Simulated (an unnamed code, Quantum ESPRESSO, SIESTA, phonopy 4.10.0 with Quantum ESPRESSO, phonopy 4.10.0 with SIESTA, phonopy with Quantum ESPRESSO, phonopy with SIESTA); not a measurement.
**RbH3Pb (Pm-3m): what a setting does to phonons from forces**

Which setting is enough for the force constants of RbH3Pb (Pm-3m)?

Program: Quantum ESPRESSO 7.5. Level of theory: DFT PBEsol, plane waves, GBRV ultrasoft pseudopotentials (first level). Results are calculated unless marked as measured.

The structure was built from a prototype and need not be the compound's stable phase.

## (1) The starting structure

It takes space group Pm-3m (No. 221, cubic). The conventional cell has a = 5.025 Å, b = 5.025 Å, c = 5.025 Å, α = 90.00°, β = 90.00°, γ = 90.00°. Nearest to Rb lie 12 H at 3.55 Å. Pb has 6 H at 2.51 Å nearest. Nearest to H lie 2 Pb at 2.51 Å. Farther neighbours are not listed.

## (2) A first look

A cheap run with smearing and empty bands tells whether the crystal has a gap, which sets the smearing width and the k meshes later on.

This step: DFT PBEsol, scalar-relativistic, plane waves, PAW; PAW set soft_1 (unnamed code).

input.yaml

```yaml
crystal:
  lattice:
    - [5.0246, 0.0, 0.0]
    - [0.0, 5.0246, 0.0]
    - [0.0, 0.0, 5.0246]
  atoms:
    - { symbol: Rb, position: [0.0, 0.0, 0.0] }
    - { symbol: Pb, position: [0.5, 0.5, 0.5] }
    - { symbol: H, position: [0.5, 0.5, 0.0] }
    - { symbol: H, position: [0.5, 0.0, 0.5] }
    - { symbol: H, position: [0.0, 0.5, 0.5] }
kpoints:
  mp_grid: { grid: [4, 4, 4] }
hamiltonian:
  xc: pbesol
  pseudopotentials: { kind: paw, paw: { folder: soft_1 }, xc_functional: pbe }
scf:
  occupations: { method: gaussian, width: 0.1 }
output:
  forces: true
  stress: true
  eigenvalues: true
```

The run is started by

```
> dft run input.yaml --threads 4 --pin off --max-ram 9216MiB --backend cpu --events-out ev --progress --plain --runs-dir out
```

The runs that follow: the level's own cell, Quantum ESPRESSO PBEsol; displaced cells, Quantum ESPRESSO PBEsol (own cell); force constants by phonopy, Quantum ESPRESSO PBEsol (own cell); forces on displaced atoms, k mesh 8×8×8; force constants by phonopy, k mesh 8×8×8; the two compared: Quantum ESPRESSO PBEsol GBRV ultrasoft 40 (own cell) and SIESTA PBEsol SZP, k 8x8x8; displaced cells, k mesh 2×2×2; force constants by phonopy, k mesh 2×2×2; side by side: Quantum ESPRESSO PBEsol GBRV ultrasoft 40 (own cell) and SIESTA PBEsol SZP, k 2x2x2; forces on displaced atoms, k mesh 3×3×3; force constants by phonopy, k mesh 3×3×3; side by side: Quantum ESPRESSO PBEsol GBRV ultrasoft 40 (own cell) and SIESTA PBEsol SZP, k 3x3x3; forces on displaced atoms, k mesh 4×4×4; force constants by phonopy, k mesh 4×4×4; the two compared: Quantum ESPRESSO PBEsol GBRV ultrasoft 40 (own cell) and SIESTA PBEsol SZP, k 4x4x4; displaced cells, k mesh 6×6×6; force constants by phonopy, k mesh 6×6×6; the two compared: Quantum ESPRESSO PBEsol GBRV ultrasoft 40 (own cell) and SIESTA PBEsol SZP, k 6x6x6; the ladder. Settings of the main run: X PBEsol, P GBRV ultrasoft, cutoff 40 Ry, smearing width 0.002 Ry, 6×6×6 k-mesh, own relaxed cell on, 1×1×1 supercell, displacement 0.02 Å, n displaced cells 3.

What does the calculation give for the highest and lowest optical mode, Quantum ESPRESSO PBEsol GBRV ultrasoft 40 (own cell); and highest optical zone-centre mode (first level)?

No other member holds the modes within 12 cm⁻¹ of k 8x8x8; the nearest moves one by 126.5 cm⁻¹, so the series doesn't show convergence. Against the plane-wave reference k 8x8x8 misses by 24 % of its largest frequency in size (root mean square), an offset that the series doesn't resolve (program, basis, potentials); k 4x4x4 comes nearer, at 11 %. With Quantum ESPRESSO PBEsol the optical modes of RbH3Pb at the zone centre run from 1162i to 379 cm⁻¹, so the structure is a saddle point at this level. Without the LO-TO term the highest polar mode is the transverse one.

```
highest and lowest optical mode, Quantum ESPRESSO PBEsol GBRV ultrasoft 40 (own cell) : 379 and -1162 cm⁻¹
highest and lowest optical mode, SIESTA PBEsol SZP, k 8x8x8                           : 486 and -845 cm⁻¹
highest and lowest optical mode, SIESTA PBEsol SZP, k 2x2x2                           : 72 and -2252 cm⁻¹
highest and lowest optical mode, SIESTA PBEsol SZP, k 3x3x3                           : 207 and -1560 cm⁻¹
highest and lowest optical mode, SIESTA PBEsol SZP, k 4x4x4                           : 363 and -1304 cm⁻¹
highest and lowest optical mode, SIESTA PBEsol SZP, k 6x6x6                           : 458 and -972 cm⁻¹
highest optical zone-centre mode (no LO-TO term) (first level)                        : 379.3 cm⁻¹
```

Every level has imaginary modes at the zone centre, so this structure is a saddle point. All members share one cell. These are harmonic frequencies at zero temperature: anharmonic shifts and linewidths and thermal expansion are left out. Spin-orbit coupling is left out, which can matter for the heavy elements here. The unnamed code's run uses PAW files made for PBE under another functional. The structure is a hypothetical one, built on a prototype.

Wall times in the study that this comes from, which may hold more runs than are used here (PBEsol, RbH3Pb, 5 atoms), all on 4 threads of AMD EPYC (Zen 3), shared host:

| program | run | k-mesh | cutoff | basis | supercell | wall time |
| --- | --- | --- | --- | --- | --- | --- |
| unnamed code | SCF | 4×4×4 | 420 eV | – | – | 2 s |

[Host names and launcher messages were left out of these logs when they were recorded.]

[Logs are printed without paths, hosts, clocks, repeated set-up lines and the standing remarks that a program may print on its own settings, such as how far it seeks lower states.]

[Hosts, paths, dates, database ids (printed as entryN), source tags and the programs' standing remarks are cut or masked in the printed files.]
